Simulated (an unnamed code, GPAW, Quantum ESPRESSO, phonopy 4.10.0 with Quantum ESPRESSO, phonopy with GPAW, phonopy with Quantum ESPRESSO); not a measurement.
# Li3HO (Pm-3m): converging finite-displacement phonons

Aim: how the phonons of Li3HO (Pm-3m) from displaced cells move with one setting.

Program: Quantum ESPRESSO 7.5. Level of theory: DFT PBE, scalar-relativistic, plane waves, JTH PAW pseudopotentials (first level). Results are calculated unless marked as measured.

The structure was built from a prototype and need not be the compound's stable phase.

## 1. The starting structure

The structure is cubic, space group Pm-3m (No. 221). Conventional cell: a = 4.104 Å, b = 4.104 Å, c = 4.104 Å, α = 90.00°, β = 90.00°, γ = 90.00°. Nearest to H lie 12 Li at 2.90 Å. Nearest to O lie 6 Li at 2.05 Å. Nearest to Li lie 2 O at 2.05 Å. Farther neighbours and most contacts between anions are not listed.

## 2. A first look

A cheap run with smearing and empty bands tells whether the crystal has a gap, which sets the smearing width and the k meshes later on.

This step: DFT PBE, scalar-relativistic, plane waves, PAW; PAW set soft_1 (unnamed code).

Input file input.yaml:

```yaml
crystal:
  lattice:
    - [4.104, 0.0, 0.0]
    - [0.0, 4.104, 0.0]
    - [0.0, 0.0, 4.104]
  atoms:
    - { symbol: H, position: [0.0, 0.0, 0.0] }
    - { symbol: O, position: [0.5, 0.5, 0.5] }
    - { symbol: Li, position: [0.5, 0.5, 0.0] }
    - { symbol: Li, position: [0.5, 0.0, 0.5] }
    - { symbol: Li, position: [0.0, 0.5, 0.5] }
kpoints:
  mp_grid: { grid: [4, 4, 4] }
hamiltonian:
  xc: pbe
  pseudopotentials: { kind: paw, paw: { folder: soft_1 } }
scf:
  occupations: { method: gaussian, width: 0.1 }
output:
  forces: true
  stress: true
  eigenvalues: true
```

Launch:

```sh
$ dft run input.yaml --threads 2 --pin off --max-ram 5120MiB --backend cpu --events-out ev --progress --plain --runs-dir out
```

Numbers of over 12 decimals in the logs are rounded to 6 here.

The program printed:

```text
Engine: dft, x86_64-unknown-linux-gnu
Pseudopotentials: kind: paw
Pseudopotential: H, paw, valence charge 1, recommended cutoff 420 eV (normal), soft_1/H.paw
Pseudopotential: O, paw, valence charge 6, recommended cutoff 420 eV (normal), soft_1/O.paw
Pseudopotential: Li, paw, valence charge 3, recommended cutoff 420 eV (normal), soft_1/Li.paw
Functional definition: PBE
  parameter kappa = 0.804
  parameter beta = 0.066725
  exchange = pbe_x(kappa = kappa, mu = beta*pi^2/3)
  correlation = pbe_c(beta = beta)
Crystal: 5 atoms, lattice volume = 69.123 Å³
Basis set: ecut = 420 eV, 1357 PW (Γ), exchange–correlation on 60×60×60 points (8 copies of the dense FFT grid, shifted against one another)
Bands: 13, of which v1, the nominal top of the filled ones, is band 8 counted from 1 (7 counted from 0)
Symmetry: 48 space group operations
Space group: Pm-3m (ITA 221), of the structure as read, at distance tolerance 4.1e-5 Å
[...]
--- Forces (eV/Å), atoms counted from 1 ---
  atom   1  H     -0.00000000    -0.00000000    -0.00000000
  atom   2  O      0.00000000    -0.00000000    -0.00000000
  atom   3  Li     0.00000000     0.00000000    -0.00000000
  atom   4  Li     0.00000000    -0.00000000    -0.00000000
  atom   5  Li     0.00000000    -0.00000000     0.00000000
  max |Σ_I F_I| component: 1.65e-29 eV/Å
--- Stress (GPa, compression-positive) ---
       -8.576642      -0.000000       0.000000
       -0.000000      -8.576642      -0.000000
        0.000000      -0.000000      -8.576642
  P = ⅓ Tr σ = -8.5766 GPa (-85.766 kbar)
--- Band table (eV; the first three rows and the last of 10) ---
  k-point 0: bands = [... 4 lower, -2.0210, -1.8881, -1.8881, -1.8881, 6.0762, 7.1235, 7.1235, 7.1235, ... 1 higher]
  k-point 1: bands = [... 4 lower, -2.5882, -1.8174, -1.8174, -0.8943, 4.3695, 6.9582, 7.1891, 7.1891, ... 1 higher]
  k-point 2: bands = [... 4 lower, -2.7752, -1.7439, -1.7439, -0.1117, 3.0690, 7.2438, 7.2450, 7.2450, ... 1 higher]
  k-point 9: bands = [... 4 lower, -1.4732, -1.4732, -1.4732, -0.2281, 3.1458, 3.1458, 3.1458, 9.0804, ... 1 higher]
[key lines of the parts left out:]
SCF converged after 7 iterations
Free energy (F): -1200.116360 eV
Fermi energy:    1.478648 eV
```

The job ended after 1.5 s (2 threads of Intel Xeon at 2.50GHz (Skylake/Cascade Lake), shared host; peak memory 0.3 GiB).

Numbers from this step:

```yaml
pressure: -8.577 GPa
gap_on_the_k_mesh: 3.181 eV
volume_per_atom: 13.82 Å³
```

A gap of 3.2 eV opens on this mesh, so the crystal is taken as an insulator; the start stands at -8.6 GPa.

## 3. The level's own cell, Quantum ESPRESSO PBE

A level has its own equilibrium cell, which is sought here; levels that aren't relaxed below take the first one's cell. Plane waves with JTH PAW potentials: the basis doesn't move with the atoms and converges with the cutoff.

This step: DFT PBE, scalar-relativistic, plane waves, JTH PAW pseudopotentials (Quantum ESPRESSO 7.5).

Input file relax.py:

```python
import os
import numpy as np
from ase.io import read, write
from ase.calculators.espresso import Espresso, EspressoProfile
from ase.constraints import FixSymmetry
from ase.optimize import BFGS
from ase.filters import FrechetCellFilter

def calculator(label):
    return Espresso(profile=EspressoProfile(command='mpirun -n 2 pw.x -nk 2', pseudo_dir=os.path.abspath('pseudo')), directory=label,
                    pseudopotentials={'H': 'H.upf', 'O': 'O.upf', 'Li': 'Li.upf'}, kpts=(6, 6, 6),
                    input_data=dict(ecutwfc=68.0, ecutrho=340.0, occupations='smearing', smearing='gaussian', degauss=0.002, conv_thr=1e-10,
                                    mixing_beta=0.7, electron_maxstep=200, tprnfor=True, tstress=True))

atoms = read('POSCAR')
atoms.set_constraint(FixSymmetry(atoms, symprec=1e-3))
atoms.calc = calculator('relax')
opt = BFGS(FrechetCellFilter(atoms), trajectory='relax.traj')
if not opt.run(fmax=0.002, steps=80):
    raise RuntimeError('relaxation not converged')
print('cell', atoms.cell.cellpar().round(4), 'volume per atom', round(atoms.get_volume() / len(atoms), 4))
```

Input file POSCAR:

```
H  O  Li
 1.0000000000000000
     4.1040000000000001    0.0000000000000000    0.0000000000000000
     0.0000000000000000    4.1040000000000001    0.0000000000000000
     0.0000000000000000    0.0000000000000000    4.1040000000000001
 H   O   Li 
   1   1   3
Direct
  0.0000000000000000  0.0000000000000000  0.0000000000000000
  0.5000000000000000  0.5000000000000000  0.5000000000000000
  0.5000000000000000  0.5000000000000000  0.0000000000000000
  0.5000000000000000  0.0000000000000000  0.5000000000000000
  0.0000000000000000  0.5000000000000000  0.5000000000000000
```

Launch:

```sh
$ python relax.py
```

The program printed:

```text
[clock times left out]
Step          Energy          fmax
BFGS:    0    -1200.091356        0.730199
BFGS:    1    -1200.113920        0.718137
BFGS:    2    -1200.465510        0.451866
BFGS:    3    -1200.636198        0.113027
BFGS:    4    -1200.645014        0.018304
BFGS:    5    -1200.645356        0.000575
cell [ 3.7374  3.7374  3.7374 90.     90.     90.    ] volume per atom 10.441
```

Relaxation path:

```
step  energy less that of the first step (eV)  volume (Å³)
   1                                   0.0000        69.12
   2                                  -0.0226        68.69
   3                                  -0.3742        60.92
   4                                  -0.5448        54.03
   5                                  -0.5537        51.91
   6                                  -0.5540        52.20
```

```
conventional cell, symmetrised  before  after   change
                         a (Å)   4.104  3.737   -8.9 %
                         b (Å)   4.104  3.737   -8.9 %
                         c (Å)   4.104  3.737   -8.9 %
              volume (Å³/atom)   13.82  10.44  -24.5 %
```

Final coordinates:

```
CELL_PARAMETERS angstrom
3.73741 0.00000 0.00000
0.00000 3.73741 0.00000
0.00000 0.00000 3.73741
ATOMIC_POSITIONS crystal
H 0.00000 0.00000 0.00000
O 0.50000 0.50000 0.50000
Li 0.50000 0.50000 0.00000
Li 0.50000 0.00000 0.50000
Li 0.00000 0.50000 0.50000
```

Numbers from this step:

| Item | Value |
| --- | --- |
| volume per atom | 10.44 Å³ |

The cutoff is raised for this step, since the stress converges more slowly than the forces and a low one would shrink the cell.

## 4. Forces on displaced atoms, Quantum ESPRESSO PBE (own cell)

At the zone centre all cells move alike, so single atoms of the unit cell are moved, by 0.02 Å along the few directions that symmetry leaves unlike. A plane-wave run of another program serves as the yardstick of the series.

Input file forces.py:

```python
import os
import numpy as np
from ase.io import read, write
from ase.calculators.espresso import Espresso, EspressoProfile
from glob import glob

def calculator(label):
    return Espresso(profile=EspressoProfile(command='mpirun -n 2 pw.x -nk 2', pseudo_dir=os.path.abspath('pseudo')), directory=label,
                    pseudopotentials={'H': 'H.upf', 'O': 'O.upf', 'Li': 'Li.upf'}, kpts=(6, 6, 6),
                    input_data=dict(ecutwfc=50.0, ecutrho=250.0, occupations='smearing', smearing='gaussian', degauss=0.002, conv_thr=1e-10,
                                    mixing_beta=0.7, electron_maxstep=200, tprnfor=True, tstress=False))

forces = []
for name in sorted(glob('POSCAR-*')):
    atoms = read(name, format='vasp')
    atoms.calc = calculator(name.replace('POSCAR', 'disp'))
    forces.append(atoms.get_forces())
    print(name, 'energy', round(atoms.get_potential_energy(), 6), 'eV  largest force', round(float(abs(forces[-1]).max()), 5), 'eV/A', flush=True)
np.save('forces.npy', np.array(forces))
```

Input file POSCAR:

```
H  O  Li
 1.0000000000000000
     3.7374089000000019    0.0000000000000000    0.0000000000000000
     0.0000000000000000    3.7374089000000019    0.0000000000000000
     0.0000000000000000    0.0000000000000000    3.7374089000000019
 H   O   Li 
   1   1   3
Direct
  0.0000000000000000  0.0000000000000000  0.0000000000000000
  0.5000000000000000  0.5000000000000000  0.5000000000000000
  0.5000000000000000  0.5000000000000000  0.0000000000000000
  0.5000000000000000  0.0000000000000000  0.5000000000000000
  0.0000000000000000  0.5000000000000000  0.5000000000000000
```

Input file displace.py:

```python
import phonopy
from phonopy.interface.calculator import read_crystal_structure, write_supercells_with_displacements

cell, info = read_crystal_structure('POSCAR', interface_mode='vasp')
ph = phonopy.Phonopy(cell, supercell_matrix=[1, 1, 1], primitive_matrix='P')
ph.generate_displacements(distance=0.02)
write_supercells_with_displacements('vasp', ph.supercell, ph.supercells_with_displacements)
ph.save('phonopy_disp.yaml')
print(len(ph.supercells_with_displacements), 'displaced supercells of', len(ph.supercell), 'atoms')
```

Launch:

```sh
$ python displace.py
$ python forces.py
```

The program printed:

```text
POSCAR-001 energy -1200.608261 eV  largest force 0.03459 eV/A
POSCAR-002 energy -1200.606425 eV  largest force 0.19261 eV/A
POSCAR-003 energy -1200.607411 eV  largest force 0.12277 eV/A
```

The largest force components lie between 0.035 and 0.19 eV/Å. The forces are taken at 50 Ry, well under the cutoff of the relaxation, so they carry a larger basis error.

## 5. Force constants by phonopy, Quantum ESPRESSO PBE (own cell)

Forces over shifts give the constants, symmetry fills in the rest, and the drift of the forces is removed so that the acoustic modes vanish at Γ.

Input file phonons.py:

```python
import numpy as np
import phonopy

ph = phonopy.load('phonopy_disp.yaml', produce_fc=False, is_nac=False)
f = np.load('forces.npy')
ph.forces = f - f.mean(axis=1, keepdims=True)
ph.produce_force_constants()
ph.symmetrize_force_constants()
ph.run_qpoints([[0, 0, 0]])
print('THz', np.round(ph.qpoints.frequencies[0], 3))
ph.set_irreps([0, 0, 0], degeneracy_tolerance=0.05)
ph.show_irreps()
```

Launch:

```sh
$ python phonons.py
```

The program printed:

```text
THz [-8.581 -8.581 -8.581 -0.    -0.    -0.     4.479  4.479  4.479 15.127
 15.127 15.127 20.2   20.2   20.2  ]

-------------------------------
  Irreducible representations
-------------------------------
q-point: [0. 0. 0.]
Point group: m-3m
Point group at q-point: m-3m

Original rotation matrices:

     1         2         3         4         5         6
 --------  --------  --------  --------  --------  --------
  1  0  0  -1  0  0   0 -1  0   0  1  0  -1  0  0   1  0  0
  0  1  0   0 -1  0   1  0  0  -1  0  0   0 -1  0   0  1  0
  0  0  1   0  0 -1   0  0  1   0  0 -1   0  0  1   0  0 -1

     7         8         9        10        11        12
 --------  --------  --------  --------  --------  --------
  0  1  0   0 -1  0   1  0  0  -1  0  0   0 -1  0   0  1  0
 -1  0  0   1  0  0   0 -1  0   0  1  0  -1  0  0   1  0  0
  0  0  1   0  0 -1   0  0 -1   0  0  1   0  0 -1   0  0  1

    13        14        15        16        17        18
 --------  --------  --------  --------  --------  --------
 -1  0  0   1  0  0   0  1  0   0 -1  0   0  0  1   0  0 -1
  0  1  0   0 -1  0   1  0  0  -1  0  0   1  0  0  -1  0  0
  0  0 -1   0  0  1   0  0 -1   0  0  1   0  1  0   0 -1  0

    19        20        21        22        23        24
 --------  --------  --------  --------  --------  --------
  0  0  1   0  0 -1   0  0  1   0  0 -1   0  0  1   0  0 -1
  0 -1  0   0  1  0  -1  0  0   1  0  0   0  1  0   0 -1  0
  1  0  0  -1  0  0   0 -1  0   0  1  0  -1  0  0   1  0  0

    25        26        27        28        29        30
 --------  --------  --------  --------  --------  --------
  0  0 -1   0  0  1   0  0 -1   0  0  1   0  0 -1   0  0  1
  1  0  0  -1  0  0   0 -1  0   0  1  0  -1  0  0   1  0  0
  0 -1  0   0  1  0  -1  0  0   1  0  0   0  1  0   0 -1  0

    31        32        33        34        35        36
 --------  --------  --------  --------  --------  --------
  0  0 -1   0  0  1   0  1  0   0 -1  0   1  0  0  -1  0  0
[...]
37        38        39        40        41        42
 --------  --------  --------  --------  --------  --------
[...]
43        44        45        46        47        48
 --------  --------  --------  --------  --------  --------
[...]
Transformation matrix:

 1.000  0.000  0.000
 0.000  1.000  0.000
 0.000  0.000  1.000

Rotation matrices after transformation matrix:

     E         i        C4        S4       C4^2       sgh
 --------  --------  --------  --------  --------  --------
[...]
C4        S4       C4^2       sgh       C2        sgd
 --------  --------  --------  --------  --------  --------
[...]
C4^2       sgh       C2        sgd       C3        S6
 --------  --------  --------  --------  --------  --------
[...]
C2        sgd       C3        S6        C4        S4
 --------  --------  --------  --------  --------  --------
[...]
C3        S6        C2        sgd       C3        S6
 --------  --------  --------  --------  --------  --------
[...]
C4        S4        C3        S6        C4        S4
 --------  --------  --------  --------  --------  --------
[...]
0  1  0   0 -1  0   0  0  1   0  0 -1   0  0  1   0  0 -1
  1  0  0  -1  0  0   1  0  0  -1  0  0   0 -1  0   0  1  0

    C3        S6        C2        sgd       C3        S6
 --------  --------  --------  --------  --------  --------
  0 -1  0   0  1  0  -1  0  0   1  0  0   0 -1  0   0  1  0
  0  0  1   0  0 -1   0  0  1   0  0 -1   0  0 -1   0  0  1
 -1  0  0   1  0  0   0  1  0   0 -1  0   1  0  0  -1  0  0

    C2        sgd       C3        S6        C4        S4
 --------  --------  --------  --------  --------  --------
 -1  0  0   1  0  0   0  1  0   0 -1  0   1  0  0  -1  0  0
  0  0 -1   0  0  1   0  0 -1   0  0  1   0  0 -1   0  0  1
  0 -1  0   0  1  0  -1  0  0   1  0  0   0  1  0   0 -1  0

Character table:

  1 (  -8.581): T1u
    ( 3,   0.0) ( 3, 180.0) ( 1,   0.0) ( 1, 180.0) ( 1, 180.0) ( 1,   0.0)
    ( 1,   0.0) ( 1, 180.0) ( 1, 180.0) ( 1,   0.0) ( 1, 180.0) ( 1,   0.0)
    ( 1, 180.0) ( 1,   0.0) ( 1, 180.0) ( 1,   0.0) ( 0,   0.0) ( 0,   0.0)
    ( 1, 180.0) ( 1,   0.0) ( 0,   0.0) ( 0,   0.0) ( 1,   0.0) ( 1, 180.0)
    ( 0,   0.0) ( 0,   0.0) ( 1, 180.0) ( 1,   0.0) ( 0,   0.0) ( 0,   0.0)
    ( 1,   0.0) ( 1, 180.0) ( 0,   0.0) ( 0,   0.0) ( 1,   0.0) ( 1, 180.0)
    ( 0,   0.0) ( 0,   0.0) ( 1, 180.0) ( 1,   0.0) ( 0,   0.0) ( 0,   0.0)
    ( 1, 180.0) ( 1,   0.0) ( 0,   0.0) ( 0,   0.0) ( 1,   0.0) ( 1, 180.0)

  4 (  -0.000): T1u
    ( 3,   0.0) ( 3, 180.0) ( 1,   0.0) ( 1, 180.0) ( 1, 180.0) ( 1,   0.0)
    ( 1,   0.0) ( 1, 180.0) ( 1, 180.0) ( 1,   0.0) ( 1, 180.0) ( 1,   0.0)
    ( 1, 180.0) ( 1,   0.0) ( 1, 180.0) ( 1,   0.0) ( 0,   0.0) ( 0,   0.0)
    ( 1, 180.0) ( 1,   0.0) ( 0,   0.0) ( 0,   0.0) ( 1,   0.0) ( 1, 180.0)
    ( 0,   0.0) ( 0,   0.0) ( 1, 180.0) ( 1,   0.0) ( 0,   0.0) ( 0,   0.0)
    ( 1,   0.0) ( 1, 180.0) ( 0,   0.0) ( 0,   0.0) ( 1,   0.0) ( 1, 180.0)
    ( 0,   0.0) ( 0,   0.0) ( 1, 180.0) ( 1,   0.0) ( 0,   0.0) ( 0,   0.0)
    ( 1, 180.0) ( 1,   0.0) ( 0,   0.0) ( 0,   0.0) ( 1,   0.0) ( 1, 180.0)

  7 (   4.479): T2u
[...]
10 (  15.127): T1u
[...]
13 (  20.200): T1u
    ( 3,   0.0) ( 3, 180.0) ( 1,   0.0) ( 1, 180.0) ( 1, 180.0) ( 1,   0.0)
    ( 1,   0.0) ( 1, 180.0) ( 1, 180.0) ( 1,   0.0) ( 1, 180.0) ( 1,   0.0)
    ( 1, 180.0) ( 1,   0.0) ( 1, 180.0) ( 1,   0.0) ( 0,   0.0) ( 0,   0.0)
    ( 1, 180.0) ( 1,   0.0) ( 0,   0.0) ( 0,   0.0) ( 1,   0.0) ( 1, 180.0)
    ( 0,   0.0) ( 0,   0.0) ( 1, 180.0) ( 1,   0.0) ( 0,   0.0) ( 0,   0.0)
    ( 1,   0.0) ( 1, 180.0) ( 0,   0.0) ( 0,   0.0) ( 1,   0.0) ( 1, 180.0)
    ( 0,   0.0) ( 0,   0.0) ( 1, 180.0) ( 1,   0.0) ( 0,   0.0) ( 0,   0.0)
    ( 1, 180.0) ( 1,   0.0) ( 0,   0.0) ( 0,   0.0) ( 1,   0.0) ( 1, 180.0)
```

Numbers from this step:

* highest optical zone-centre mode (no LO-TO term): 673.8 cm⁻¹
* lowest optical zone-centre mode: -286.2 cm⁻¹

No LO-TO term; unit eigenvectors of the mass-weighted matrix. Modes at Γ, with each element's share of the kinetic energy (negative means imaginary):

```
mode  frequency (cm⁻¹)  symmetry  H %  O %  Li %
   1            -286.2       T1u   54   11    35
   2            -286.2       T1u   54   11    35
   3            -286.2       T1u   54   11    35
   4               0.0       T1u    3   42    55
   5               0.0       T1u    3   42    55
   6               0.0       T1u    3   42    55
   7             149.4       T2u    0    0   100
   8             149.4       T2u    0    0   100
   9             149.4       T2u    0    0   100
  10             504.6       T1u   42   21    37
  11             504.6       T1u   42   21    37
  12             504.6       T1u   42   21    37
  13             673.8       T1u    1   26    73
  14             673.8       T1u    1   26    73
  15             673.8       T1u    1   26    73
```

Displacements in mode 2 (-286.2 cm⁻¹), the largest set to 1:
```
H1   0.89  1.00  0.47
O2   0.10  0.11  0.05
Li3 -0.19 -0.22  0.02
Li4 -0.19  0.03 -0.10
Li5  0.03 -0.22 -0.10
```

Displacements in mode 15 (673.8 cm⁻¹), the largest set to 1:
```
H1   0.00  0.29 -0.22
O2   0.00 -0.40  0.31
Li3  0.00 -0.06 -0.77
Li4  0.00  1.00  0.05
Li5  0.00 -0.06  0.05
```

The lowest optical mode at Γ is imaginary, 286i cm⁻¹.

## 6. Displaced cells, k mesh 8×8×8

Forces are sums over the zone, so the k mesh is scanned at a fixed cell. Plane waves don't move with the atoms and converge with the cutoff; the PAW setups add fixed atomic parts.

This step: DFT PBE, scalar-relativistic, plane waves, GPAW PAW setups (GPAW 26.7.0).

Input file forces.py:

```python
import os
import numpy as np
from ase.io import read, write
from gpaw import GPAW, PW, FermiDirac
from glob import glob
from ase.parallel import parprint, world

def calculator(label):
    return GPAW(mode=PW(650), xc='PBE', kpts={'size': (8, 8, 8), 'gamma': True}, occupations=FermiDirac(0.01),
                convergence={'forces': 1e-4, 'density': 1e-7}, maxiter=200, txt=label + '.txt')

forces = []
for name in sorted(glob('POSCAR-*')):
    atoms = read(name, format='vasp')
    atoms.calc = calculator(name.replace('POSCAR', 'disp'))
    forces.append(atoms.get_forces())
    parprint(name, 'energy', round(atoms.get_potential_energy(), 6), 'eV  largest force', round(float(abs(forces[-1]).max()), 5), 'eV/A', flush=True)
if world.rank == 0:
    np.save('forces.npy', np.array(forces))
```

POSCAR is that of step 4.

displace.py is that of step 4.

Launch:

```sh
$ python displace.py
$ mpirun -n 2 gpaw python forces.py
```

The program printed:

```text
POSCAR-001 energy -19.917509 eV  largest force 0.03447 eV/A
POSCAR-002 energy -19.915531 eV  largest force 0.20503 eV/A
POSCAR-003 energy -19.916435 eV  largest force 0.14939 eV/A
```

The largest force components lie between 0.034 and 0.21 eV/Å.

(Part 1 of 3 ends here.)

[Host names and launcher messages were left out of these logs when they were recorded.]

[Logs are printed without paths, hosts, clocks, repeated set-up lines and the standing remarks that a program may print on its own settings, such as how far it seeks lower states.]

[Hosts, paths, dates, database ids (printed as entryN), source tags and the programs' standing remarks are cut or masked in the printed files.]
